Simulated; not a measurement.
# Simulated STM of Al(531)

Wanted: filled- and empty-state images of Al(531).

Calculated with an electronic-structure code; plane-wave DFT, PBE, built-in PAW, in the first sound run; inputs show where later runs differ.

Report form: the programs' logs are mostly left out.

## Step 1: The structure

The cell holds 11 atoms: 11 Al. Cell: a = 4.960 Å, b = 4.960 Å, c = 23.846 Å, α = 90.0°, β = 90.0°, γ = 99.6°. Vacuum lies along c.

## Step 2: Relaxation

The structure is relaxed first, because levels and dipoles at a surface follow the positions of the outer atoms.

File input.yaml:

```yaml
crystal:
  lattice:
    - [4.96021673, 0.0, 0.0]
    - [-0.82670279, 4.89083965, 0.0]
    - [0.0, 0.0, 23.8457494633]
  atoms:
    - { symbol: Al, position: [0.77142857, 0.62857143, 0.3564576577] }
    - { symbol: Al, position: [0.02857143, 0.17142857, 0.3851661262] }
    - { symbol: Al, position: [0.28571429, 0.71428571, 0.4138745946] }
    - { symbol: Al, position: [0.54285714, 0.25714286, 0.4425830631] }
    - { symbol: Al, position: [0.8, 0.8, 0.4712915315] }
    - { symbol: Al, position: [0.05714286, 0.34285714, 0.5] }
    - { symbol: Al, position: [0.31428571, 0.88571429, 0.5287084685] }
    - { symbol: Al, position: [0.57142857, 0.42857143, 0.5574169369] }
    - { symbol: Al, position: [0.82857143, 0.97142857, 0.5861254054] }
    - { symbol: Al, position: [0.08571429, 0.51428571, 0.6148338738] }
    - { symbol: Al, position: [0.34285714, 0.05714286, 0.6435423423] }
kpoints:
  mp_grid: { grid: [6, 6, 1] }
hamiltonian:
  xc: pbe
scf:
  occupations: { method: fermi_dirac, width: 0.1 }
  convergence: { dr2_threshold: 1.0e-08 }
efield:
  axis: 3
  dipole_correction: true
  ramp_position: 0.97
  ramp_width: 0.06
relax:
  f_tol: 0.015
  max_steps: 90
  constraints: [{ sites: [0, 1, 2] }]
output:
  write_potential: true
  write_density: true
  volumetric_format: npy
```

Run with:

```
$ dft run input.yaml --threads 2 --pin off --max-ram 3072MiB --backend cpu --events-out ev --progress --plain --runs-dir out
```

Elapsed: 55 s, on 2 threads of Arm Neoverse V2, shared host; peak memory 0.76 GiB; 1.8 min of CPU time.

Step by step:

| step | energy less that of the first step (eV) | largest force component (eV/Å) |
| --- | --- | --- |
| 1 | 0.0000 | 0.4576 |
| 2 | -0.0942 | 0.0987 |
| 3 | -0.1140 | 0.0364 |
| 4 | -0.1153 | 0.0125 |
| 5 | -0.1155 | 0.0032 |

The atoms that moved most (Å):

| atom | dx | dy | dz | length |
| --- | --- | --- | --- | --- |
| Al11 | 0.050 | -0.290 | -0.177 | 0.343 |
| Al10 | 0.184 | -0.248 | -0.049 | 0.313 |
| Al9 | 0.033 | -0.246 | 0.077 | 0.260 |
| Al8 | 0.137 | -0.184 | -0.006 | 0.229 |
| Al7 | 0.055 | -0.163 | -0.071 | 0.186 |
| Al6 | 0.059 | -0.137 | -0.015 | 0.150 |
| Al5 | 0.018 | -0.090 | 0.011 | 0.092 |
| Al4 | 0.018 | -0.051 | -0.060 | 0.081 |

The relaxed structure:

```cif
data_structure
_symmetry_space_group_name_H-M 'P 1'
_symmetry_Int_Tables_number 1
_cell_length_a 4.9602
_cell_length_b 4.9602
_cell_length_c 23.8457
_cell_angle_alpha 90.000
_cell_angle_beta 90.000
_cell_angle_gamma 99.594
_cell_volume 578.49
loop_
_atom_site_label
_atom_site_type_symbol
_atom_site_fract_x
_atom_site_fract_y
_atom_site_fract_z
_atom_site_occupancy
Al1 Al 0.77143 0.62857 0.35646 1
Al2 Al 0.02857 0.17143 0.38517 1
Al3 Al 0.28571 0.71429 0.41387 1
Al4 Al 0.54466 0.24673 0.44006 1
Al5 Al 0.80056 0.78164 0.47173 1
Al6 Al 0.06436 0.31490 0.49936 1
Al7 Al 0.31984 0.85239 0.52574 1
Al8 Al 0.59279 0.39098 0.55717 1
Al9 Al 0.82681 0.92106 0.58934 1
Al10 Al 0.11446 0.46365 0.61276 1
Al11 Al 0.34308 0.99779 0.63613 1
```

Numbers from this step:

| Item | Value |
| --- | --- |
| energy at zero smearing | -5909.4585 eV |
| work function, upper face | 4.144 eV |
| work function, lower face | 4.175 eV |
| dipole along the normal | 0.004200 e·Å |
| step between the vacuum levels | -0.03133 eV |

The relaxation took 5 steps and lowered the energy by 0.12 eV; the largest force on the free atoms ends at 0.0032 eV/Å.

The work function of the upper face is 4.14 eV.

## Step 3: Band densities for the images

This step: plane-wave DFT, PBE, built-in PAW; Tersoff-Hamann images.

In the Tersoff-Hamann model the current follows the density of the states between the Fermi level and the bias, at the tip's place. That density is a faint tail, so the mesh is dense, empty bands are added and converged tightly, and narrow windows give the spectrum.

File input.yaml:

```yaml
crystal:
  lattice:
    - [4.96021673, 0.0, 0.0]
    - [-0.82670279, 4.89083965, 0.0]
    - [0.0, 0.0, 23.8457494633]
  atoms:
    - { symbol: Al, position: [0.77142857, 0.62857143, 0.3564576577] }
    - { symbol: Al, position: [0.02857143, 0.17142857, 0.3851661262] }
    - { symbol: Al, position: [0.28571429, 0.71428571, 0.4138745946] }
    - { symbol: Al, position: [0.5446627536, 0.2467262578, 0.4400593661] }
    - { symbol: Al, position: [0.8005570327, 0.7816370731, 0.4717343198] }
    - { symbol: Al, position: [0.0643561098, 0.3149028135, 0.4993550701] }
    - { symbol: Al, position: [0.3198430823, 0.8523922156, 0.5257390913] }
    - { symbol: Al, position: [0.5927947574, 0.3909846335, 0.5571680361] }
    - { symbol: Al, position: [0.8268123748, 0.9210629022, 0.5893399993] }
    - { symbol: Al, position: [0.1144635994, 0.4636527375, 0.6127647028] }
    - { symbol: Al, position: [0.3430795821, -0.00220532, 0.6361330713] }
kpoints:
  mp_grid: { grid: [12, 12, 1] }
hamiltonian:
  xc: pbe
scf:
  occupations: { method: fermi_dirac, width: 0.05 }
  convergence: { dr2_threshold: 1.0e-09 }
  n_extra_bands: 23
efield:
  axis: 3
  dipole_correction: true
  ramp_position: 0.97
  ramp_width: 0.06
output:
  band_densities:
    - { e_range: [-0.05, 0] }
    - { e_range: [-0.4, 0] }
    - { e_range: [-1.2, 0] }
    - { e_range: [0, 0.05] }
    - { e_range: [0, 0.4] }
    - { e_range: [0, 1.2] }
    - { e_range: [-2.0, -1.8] }
    - { e_range: [-1.8, -1.6] }
    - { e_range: [-1.6, -1.4] }
    - { e_range: [-1.4, -1.2] }
    - { e_range: [-1.2, -1.0] }
    - { e_range: [-1.0, -0.8] }
    - { e_range: [-0.8, -0.6] }
    - { e_range: [-0.6, -0.4] }
    - { e_range: [-0.4, -0.2] }
    - { e_range: [-0.2, 0.0] }
    - { e_range: [0.0, 0.2] }
    - { e_range: [0.2, 0.4] }
    - { e_range: [0.4, 0.6] }
    - { e_range: [0.6, 0.8] }
    - { e_range: [0.8, 1.0] }
    - { e_range: [1.0, 1.2] }
    - { e_range: [1.2, 1.4] }
    - { e_range: [1.4, 1.6] }
    - { e_range: [1.6, 1.8] }
    - { e_range: [1.8, 2.0] }
  band_residual_tolerance: 0.0001
  dos: { projected: true, e_range: [-5, 4] }
  write_potential: true
  write_density: true
  volumetric_format: npy
```

Elapsed: 1.7 min, on 2 threads; peak memory 2 GiB.

This step gave:

```
energy at zero smearing        : -5909.5085 eV
work function, upper face      : 4.059 eV
work function, lower face      : 4.094 eV
dipole along the normal        : 0.004626 e·Å
decay constant at -0.05 V      : 1.082 Å⁻¹
decay constant at -0.4 V       : 1.143 Å⁻¹
decay constant at -1.2 V       : 1.180 Å⁻¹
decay constant at +0.05 V      : 1.100 Å⁻¹
decay constant at +0.4 V       : 1.106 Å⁻¹
decay constant at +1.2 V       : 0.9976 Å⁻¹
step between the vacuum levels : -0.03450 eV
```

Tip height over the top atom over a1 and a2. Constant current at the density 6.062e-06 e/Å^3, sample bias +0.05 V.

Ten even steps from '_' (2.64 Å) to '@' (3.37 Å):
```
::--++**##%%@@@@@@@@@@%%##++==--....
..--==**##%%@@@@@@@@%%##**++--::....
..--==**##%%%%@@@@%%%%##**==--::..__
..::==++**##%%%%%%####**++--::..____
..::--==++**######**++==--::..______
..::--====++++++++++==--::....______
..::::----========--::::..________..
..::::::------::::::..__________....
::::::::::::::....____________......
::::::::::........__________......::
::::::::::......................::::
::::::::::::::--------::::::::::::::
::::::::----====++++====------::::::
::::::--==++++********++++==----::::
::::--==++**##########****++==--::::
::::--++**##%%%%%%%%%%##**++==--::::
::--==++##%%@@@@@@@@%%%%##**==--::..
::--==**##%%@@@@@@@@@@%%##**==--::..
```
Columns: a1 from 0 to 0.944; rows upwards: a2 from 0 to 0.944.

Tip height over the top atom over a1 and a2. Constant current at the density 1.144e-06 e/Å^3, sample bias +0.4 V.

Ten even steps from '_' (4.85 Å) to '@' (5.16 Å):
```
==**##%%%%@@@@@@@@%%##**++==------==
==++**##%%%%%%%%%%##**++==--::::----
==++**##########****++==--::::::::--
==++++**********++==--::........::--
--==++++++++++====--::..______....::
----==========--::....__________..::
::------------::....____________..::
::::::::::::::......____________....
::::::::::::::::....................
::::::::::::::::::::::::::..........
::::::::------======------::::::::::
::::----====++++++++++====----::::::
::----==++******##******++====--::::
----==++**####%%%%%%##****++==------
--==++**##%%%%@@@@%%%%##**++====----
==++**##%%@@@@@@@@@@%%##**++====----
==++**##%%@@@@@@@@@@%%##**++==----==
==++##%%%%@@@@@@@@@@%%##**++==----==
```
Columns: a1 from 0 to 0.944; rows upwards: a2 from 0 to 0.944.

Tip height over the top atom over a1 and a2. Constant current at the density 5.194e-04 e/Å^3, sample bias +1.2 V.

Ten even steps from '_' (2.41 Å) to '@' (3.39 Å):
```
++####%%@@@@@@@@@@%%##**++==------==
++**##%%%%@@@@@@%%##**++==--::::--==
++**####%%%%%%%%##**++==--::::::--==
++++**##########**++==--::....::::==
==++**********++++==--::..__....::--
====++++++++++==--::..________..::--
======++++====--::..__________..::--
--==========----::..________....::--
--============--::::..........::::--
==================----::::::::::----
======++++++++++++====----::::::----
====++++************++====----------
==++++**############**++++==--------
==++**####%%%%%%%%%%##**++==--------
++**####%%@@@@@@@@%%%%##**++==----==
++**##%%@@@@@@@@@@@@%%##**++==----==
++**##%%@@@@@@@@@@@@%%##**++==----==
++##%%%%@@@@@@@@@@%%%%##**==------==
```
Columns: a1 from 0 to 0.944; rows upwards: a2 from 0 to 0.944.

Tip height over the top atom over a1 and a2. Constant current at the density 1.777e-06 e/Å^3, sample bias -1.2 V.

Ten even steps from '0' (4.79 Å) to '9' (5.21 Å):
```
467899999987654334
567899999987654334
567889999876543334
456788888765433233
456777877654322223
345666666543221122
234555554432110112
223444443321100001
122333332211000000
011222222211000000
011222232221100000
011223333332210000
012234455443321100
123445666654432111
234566777765543211
345677888876543222
346788999887654333
456789999987654333
```
Columns: a1 from 0 to 0.944; rows upwards: a2 from 0 to 0.944.

Density over a1 and a2. Constant height 5 Å over the top atom, sample bias -0.05 V.

Values in units of 1e-8 e/Å³, 12 rows by 16 columns, each cell a mean:
```
5.3 5.4 5.5 5.7 5.9 6.1 6.2 6.3 6.3 6.3 6.1 5.9 5.7 5.5 5.4 5.3
5.8 5.9 6.0 6.1 6.3 6.4 6.4 6.4 6.4 6.3 6.1 6.0 5.9 5.8 5.7 5.7
6.3 6.4 6.4 6.4 6.5 6.4 6.4 6.3 6.2 6.2 6.1 6.1 6.1 6.1 6.1 6.2
6.5 6.5 6.5 6.4 6.3 6.2 6.2 6.1 6.1 6.1 6.1 6.2 6.2 6.3 6.4 6.5
6.5 6.4 6.3 6.1 5.9 5.8 5.7 5.7 5.8 5.9 6.1 6.2 6.4 6.5 6.6 6.6
6.3 6.1 5.8 5.6 5.4 5.3 5.3 5.4 5.6 5.8 6.0 6.2 6.4 6.5 6.5 6.4
5.7 5.4 5.1 4.9 4.8 4.7 4.8 5.1 5.4 5.7 5.9 6.1 6.3 6.3 6.2 6.0
5.2 4.9 4.6 4.4 4.3 4.4 4.6 4.9 5.3 5.6 5.9 6.1 6.1 6.1 5.9 5.6
4.7 4.4 4.1 4.0 4.1 4.3 4.6 5.0 5.4 5.7 5.9 6.0 5.9 5.7 5.5 5.1
4.5 4.2 4.0 4.0 4.2 4.5 4.8 5.2 5.6 5.8 5.9 5.9 5.8 5.5 5.2 4.8
4.5 4.3 4.3 4.4 4.7 5.0 5.3 5.6 5.9 6.0 6.0 5.9 5.7 5.4 5.1 4.8
4.7 4.7 4.8 4.9 5.2 5.5 5.7 6.0 6.1 6.2 6.1 5.9 5.7 5.4 5.1 4.9
```
Columns: a1 from 0 to 0.944; rows upwards: a2 from 0 to 0.944.

Table of local density of states 4 A over the top atom by energy, zero at the Fermi level; values in e/(Å³ eV):

| energy (eV) | mean over the cell | over Al (atom 11) |
| --- | --- | --- |
| -1.90 | 4.5e-6 | 1.0e-5 |
| -1.70 | 6.3e-6 | 1.4e-5 |
| -1.50 | 1.1e-5 | 2.1e-5 |
| -1.30 | 3.0e-5 | 5.8e-5 |
| -1.10 | 2.5e-5 | 5.0e-5 |
| -0.90 | 1.1e-5 | 2.8e-5 |
| -0.70 | 1.6e-5 | 2.6e-5 |
| -0.50 | 1.6e-5 | 2.7e-5 |
| -0.30 | 1.8e-5 | 3.2e-5 |
| -0.10 | 1.0e-5 | 1.5e-5 |
| -0.03 | 1.0e-5 | 1.0e-5 |
| 0.03 | 1.4e-5 | 2.2e-5 |
| 0.10 | 2.0e-5 | 3.8e-5 |
| 0.30 | 3.3e-5 | 5.2e-5 |
| 0.50 | 4.7e-5 | 9.0e-5 |
| 0.70 | 5.8e-5 | 1.3e-4 |
| 0.90 | 9.4e-5 | 1.7e-4 |
| 1.10 | 1.1e-4 | 2.0e-4 |
| 1.30 | 1.9e-4 | 3.4e-4 |
| 1.50 | 1.4e-4 | 2.3e-4 |
| 1.70 | 9.3e-5 | 1.5e-4 |
| 1.90 | 1.2e-4 | 1.9e-4 |

States from 0 to 0.4 eV. The planar mean of the window's density by height over the top atom:

| height over the top atom (Å) | planar mean of the window's density (e/Å³) |
| --- | --- |
| 1.50 | 0.00211 |
| 1.75 | 0.00130 |
| 2.00 | 7.8e-4 |
| 2.25 | 4.7e-4 |
| 2.50 | 2.8e-4 |
| 2.75 | 1.6e-4 |
| 3.00 | 9.5e-5 |
| 3.25 | 5.5e-5 |
| 3.50 | 3.2e-5 |
| 3.75 | 1.9e-5 |
| 4.00 | 1.1e-5 |
| 4.25 | 6.1e-6 |
| 4.50 | 3.5e-6 |
| 4.75 | 2.0e-6 |
| 5.00 | 1.1e-6 |
| 5.25 | 6.5e-7 |
| 5.50 | 3.7e-7 |
| 5.75 | 2.1e-7 |
| 6.00 | 1.2e-7 |
| 6.25 | 7.0e-8 |
| 6.50 | 4.0e-8 |
| 6.75 | 2.3e-8 |
| 7.00 | 1.3e-8 |

Projected DOS per atom over height of the atomic layer and energy from the Fermi level. Layers: Al Al Al Al Al Al Al Al Al Al Al from below.

Values in states/eV, 22 rows by 11 columns, each cell a mean:
```
0.665 0.542 0.471 0.435 0.506 0.458 0.524 0.424 0.480 0.552 0.604
0.698 0.585 0.438 0.432 0.476 0.504 0.486 0.436 0.469 0.569 0.646
0.749 0.570 0.464 0.517 0.522 0.503 0.506 0.517 0.497 0.578 0.641
0.613 0.535 0.407 0.469 0.418 0.454 0.427 0.461 0.417 0.558 0.530
0.548 0.494 0.427 0.464 0.414 0.405 0.410 0.464 0.438 0.500 0.495
0.511 0.463 0.388 0.422 0.410 0.346 0.401 0.430 0.395 0.472 0.467
0.775 0.574 0.544 0.440 0.459 0.433 0.465 0.441 0.546 0.570 0.749
0.685 0.531 0.446 0.384 0.348 0.476 0.345 0.383 0.451 0.514 0.653
0.674 0.548 0.415 0.379 0.381 0.459 0.375 0.375 0.448 0.535 0.631
0.521 0.496 0.438 0.409 0.366 0.424 0.358 0.403 0.449 0.493 0.482
0.501 0.392 0.357 0.317 0.351 0.363 0.364 0.315 0.379 0.384 0.450
0.597 0.474 0.381 0.403 0.360 0.358 0.361 0.415 0.387 0.471 0.568
0.761 0.395 0.296 0.343 0.363 0.335 0.365 0.355 0.305 0.404 0.698
0.628 0.496 0.413 0.412 0.435 0.342 0.436 0.417 0.408 0.496 0.583
0.490 0.477 0.417 0.354 0.350 0.316 0.339 0.356 0.420 0.456 0.489
0.366 0.438 0.364 0.380 0.336 0.374 0.339 0.374 0.368 0.416 0.372
0.444 0.492 0.460 0.417 0.390 0.437 0.380 0.412 0.468 0.492 0.450
0.349 0.388 0.360 0.319 0.297 0.301 0.288 0.326 0.372 0.380 0.351
0.343 0.369 0.380 0.365 0.355 0.368 0.358 0.370 0.377 0.375 0.345
0.372 0.351 0.345 0.329 0.262 0.307 0.259 0.327 0.350 0.353 0.369
0.264 0.309 0.327 0.339 0.274 0.314 0.272 0.339 0.329 0.301 0.277
0.247 0.312 0.322 0.362 0.288 0.320 0.280 0.358 0.324 0.304 0.259
```
Columns: height of the atomic layer (Å) from 8.5 to 15.2 (not evenly spaced); rows upwards: energy from the Fermi level (eV) from -4.97 to 3.92.

Band density in the cb plane at fractional x = 0.320, with atoms of Al within 0.2 Å of it.

Ten steps, logarithmic in the rise over the least value, from '0' (0.00 × 1e-3 Å⁻³) to '9' (1.81 × 1e-3 Å⁻³), each cell a mean:
```
00000011234456789998887779999855776431000000
00000011233455678999887669999877776431100000
00000011234567767899987679998888765421000000
00000011234678876899999899988777765321000000
00000011235679987899999999888887764321000000
00000012345678999999998888888888754321000000
00000012345678899999999888999998754311000000
00000012345678888899999888999998653210000000
00000012356778877899999888999987643210000000
00000012356788888889999988888887643210000000
00000012356788888888889988778887654211000000
00000012345678888888889998877765665321000000
00000012345567789988888999888755676431000000
```
Columns run along c (16.0 Å, from fractional 0.17 to 0.85 of the cell), rows up along b (5.0 Å). Atoms in or near the plane, at fractional coordinates: Al at (0.41, 0.71), Al at (0.53, 0.85), Al at (0.64, 0.00).

Band density in the cb plane at fractional x = 0.320, with atoms of Al within 0.2 Å of it.

Ten steps, logarithmic in the rise over the least value, from '0' (0.00 × 1e-2 Å⁻³) to '9' (1.22 × 1e-2 Å⁻³), each cell a mean:
```
00000012334567889888998779999767998753210000
00000112345567888888987669998889998653210000
00000112345678877789997679988899987643110000
00000123456789876799999889988899887542100000
00000123456789988899988888888898876432100000
00000123456788999999888888889998765421000000
00000123456678899999888888899988764321000000
00000112345677889999999888899887654311000000
00000112345677889999999998888887654321000000
00000012345677899998999998888887765421000000
00000012345677899888899988788888876532100000
00000012345667888888899988888877887643100000
00000012234567888888899999999766898653210000
```
Columns run along c (16.0 Å, from fractional 0.17 to 0.85 of the cell), rows up along b (5.0 Å). Atoms in or near the plane, at fractional coordinates: Al at (0.41, 0.71), Al at (0.53, 0.85), Al at (0.64, 0.00).

Band density in the cb plane at fractional x = 0.320, with atoms of Al within 0.2 Å of it.

Ten steps, logarithmic in the rise over the least value, from '0' (0.000 Å⁻³) to '9' (0.053 Å⁻³), each cell a mean:
```
00000011234567888888887679999767998753210000
00000011234567888888886568998889998653210000
00000012234678876788987568988899987643100000
00000012345678866688888788888889886542100000
00000012345678877788888888888888876432100000
00000012345678888888777888888888765421000000
00000012345567888888878888888888764321000000
00000012344567788888888888888887764321000000
00000012234567788888888888888887765321000000
00000011234567888888888877788888876432100000
00000011234567889888888877888888887542100000
00000001234567888888888888888878998643100000
00000001234567888877888889998766898753210000
```
Columns run along c (16.0 Å, from fractional 0.17 to 0.85 of the cell), rows up along b (5.0 Å). Atoms in or near the plane, at fractional coordinates: Al at (0.41, 0.71), Al at (0.53, 0.85), Al at (0.64, 0.00).

By hand: a state at energy E under a flat barrier decays with κ = 0.512 √(barrier in eV) Å⁻¹. For the window at +0.05 V the mean barrier is 4.06 − (+0.03) = 4.03 eV, so κ = 1.03 Å⁻¹ for states at the zone centre; the fit gives 1.10 Å⁻¹. It is larger, as for states with momentum along the surface, which decay faster.

Over the biases and setpoints the corrugation runs from 0.24 to 0.98 Å.

## Step 4: Varying the input

A run with a changed input: it repeats the earlier run that gave the images with kpoints.mp_grid.grid from [12, 12, 1] to [3, 3, 1]; its output block differs too.

input.yaml, the sections that differ from step 3:

```yaml
kpoints:
  mp_grid: { grid: [3, 3, 1] }
output:
  band_densities: [{ e_range: [-0.4, 0] }, { e_range: [0, 0.4] }]
  write_potential: true
  write_density: true
  volumetric_format: npy
# crystal, hamiltonian, scf, efield: as in step 3
```

Run time: 6.4 s. Hardware: 2 threads; peak memory 0.62 GiB; 12 s of CPU time.

| quantity | this run | earlier run | difference |
| --- | --- | --- | --- |
| work function, upper face (eV) | 4.256 | 4.059 | 0.20 |
| work function, lower face (eV) | 4.297 | 4.094 | 0.20 |
| dipole along the normal (e·Å) | 0.005401 | 0.004626 | 7.7e-4 |
| decay constant at -0.4 V (Å⁻¹) | 1.130 | 1.143 | -0.013 |
| corrugation at -0.4 V, setpoint from 3 Å (Å) | 0.5760 | 0.7955 | -0.22 |
| decay constant at +0.4 V (Å⁻¹) | 1.149 | 1.106 | 0.043 |
| corrugation at +0.4 V, setpoint from 3 Å (Å) | 0.9545 | 0.7485 | 0.21 |

What moves beyond 0.01 in its unit (for the dipole 0.5 % and 5e-5 e·Å, for corrugations under 0.1 Å a tenth of their size): corrugation at -0.4 V, setpoint from 3 Å (-0.219 Å), corrugation at +0.4 V, setpoint from 3 Å (+0.206 Å), work function, lower face (+0.203 eV), work function, upper face (+0.197 eV) and dipole along the normal (+0.000775 e·Å), among others.

The change shows in the results, which are not taken further.

[end of part 1 of 2]

[Logs are printed without paths, hosts, clocks, repeated set-up lines and the standing remarks that a program may print on its own settings, such as how far it seeks lower states.]

[Hosts, paths, dates, database ids (printed as entryN), source tags and the programs' standing remarks are cut or masked in the printed files.]
